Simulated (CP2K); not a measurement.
Consider dichlorosilane at its PBE geometry (Å).

```xyz
5

Cl   -1.6649    1.0595   -0.0417
Si   -0.0026   -0.1404    0.0069
Cl    1.7034    0.9956   -0.0583
H    -0.0108   -0.8976    1.2790
H    -0.0251   -1.0171   -1.1859
```

Method: CP2K XAS_TDP, all-electron GAPW, PBEh(45%), aug-pc-2, TDA, GW2X-corrected core level, ZORA, spin–orbit coupling.

**Question.** Predict the bright core excitations at the Si L₂,₃ edge.

Leading lines: Si2 104.54 eV. The leading line of an atom is its first one with 35 % of the strongest within 2.5 eV of its lowest line over the strength cut. Core ionisation energies at this level: Si2 108.31/108.33/108.89 eV; the 2p½ level lies 0.56 eV above the 2p3/2 pair.

The first six lines of each atom computed with a strength over 0.0003:

```tsv
atom	energy (eV)	states	strength, one atom	above the computed threshold
Si2 (bonded to 2 Cl and 2 H)	103.73	1	0.0007	
	103.92	1	0.0009	
	103.94	1	0.0035	
	104.02	3	0.0093	
	104.17	2	0.0019	
	104.25	1	0.0023
```

Lines are vertical, at one geometry, with no vibrational structure. GW2X ionisation energies and lines can be off by 1 to 2 eV either way, and a good line position may hide errors that cancel. Rydberg lines, and the discretised continuum above threshold, depend on the basis and the box.

Run time: 44 s on 2 threads of Arm Neoverse V2, shared host (CP2K, core-level spectrum, PBEh(45%), all-electron, Cl2H2Si, 5 atoms, basis aug-pc-2).

[Banner, clock and machine lines of the logs are left out without a mark of their own.]

[Logs are printed without paths, hosts, clocks, repeated set-up lines and the standing remarks that a program may print on its own settings, such as how far it seeks lower states.]

[Hosts, paths, dates, database ids (printed as entryN), source tags and the programs' standing remarks are cut or masked in the printed files.]
